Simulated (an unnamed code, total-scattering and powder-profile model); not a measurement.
**A powder scan of TiIn4GaCo**

Simulated profile: kinematic lines, pseudo-Voigt shape with a Gaussian part from the instrument and a Lorentzian part 0.9λ/(D cos θ) + 4ε tan θ from the sample; no absorption or asymmetry.

Set-up: X-rays of λ = 0.6887 Å; 2° to 35° in steps of 0.003°; instrument width H² = U tan²θ + V tan θ + W with U = 0.0018, V = -0.000109, W = 7.68e-05 deg²; strongest peak 10000 counts, Poisson noise, background 2 % of it at low angle. The phase is pure TiIn4GaCo. The structure is made up (other elements in a known structure type) and was relaxed with DFT (PBE) in that symmetry; it need not be stable. Peaks picked from the smoothed scan:

```
2θ (°)  height  FWHM (°)
 5.610     2.9     0.042
 8.909     1.3     0.034
10.533     7.4     0.040
11.234    11.1     0.037
12.612    25.0     0.039
13.812    14.7     0.037
14.351     0.6     0.048
16.920   100.0     0.041
17.873    49.1     0.040
18.746     0.6     0.043
19.120     1.4     0.040
20.788     2.3     0.039
21.138    11.7     0.064
22.576     5.4     0.040
24.683    11.6     0.040
25.380    16.0     0.041
25.937     0.6     0.039
26.297     1.1     0.039
27.834     3.0     0.043
28.324     2.0     0.034
28.434     4.2     0.041
28.942     8.9     0.046
30.660    28.3     0.048
31.113     8.8     0.042
33.252     3.6     0.042
33.696     3.9     0.041
34.225     4.6     0.041
```

Picked widths are read at half the prominence, so those of peaks with close neighbours or at the end of the range are artefacts.

**Task.** Index the well-separated peaks and refine the cell.

On tetragonal axes (1/d² = (h² + k²)/a² + l²/c²) the peaks free of neighbours at other d are 5.610° = 001, 10.533° = 101, 11.234° = 002, 12.612° = 110, 13.812° = 111, 17.873° = 200, 20.788° = 211, 22.576° = 004, 24.683° = 203, 25.380° = 220, 27.834° = 222, 28.434° = 310, 31.113° = 115, 33.252° = 313, 33.696° = 205, 34.225° = 224. Least squares on the picked positions gives a = 4.4337 Å, c = 7.0367 Å, r.m.s. 0.0012° in 2θ. The other picked peaks are weak, overlap or lie at the end of the range, and are left out of the fit.

The simulation used a = 4.4336 Å, c = 7.0366 Å in P4/mmm, with crystallites of 100 nm; 38 lines above 0.2 % of the strongest lie in the range and 27 maxima were picked. The fitted edges miss the true ones by up to 0.0001 Å.

In the true structure no condition holds for general hkl: the lattice is primitive. The space group sets no further condition on zones or rows. Absences alone leave P4, P-4, P4/m, P422, P4mm, P-42m, P-4m2 and P4/mmm; intensities must choose among them.

Measured cost: 1.9 min on 4 threads of Intel Xeon Platinum 8259CL at 2.50GHz (Skylake/Cascade Lake), shared host (unnamed code, cell relaxation, PBE, spin-polarised, TiIn4GaCo, 7 atoms, k-mesh 6×6×4, cutoff 420 eV).

[Logs are printed without paths, hosts, clocks, repeated set-up lines and the standing remarks that a program may print on its own settings, such as how far it seeks lower states.]

[A formula made up here can match a known compound.]
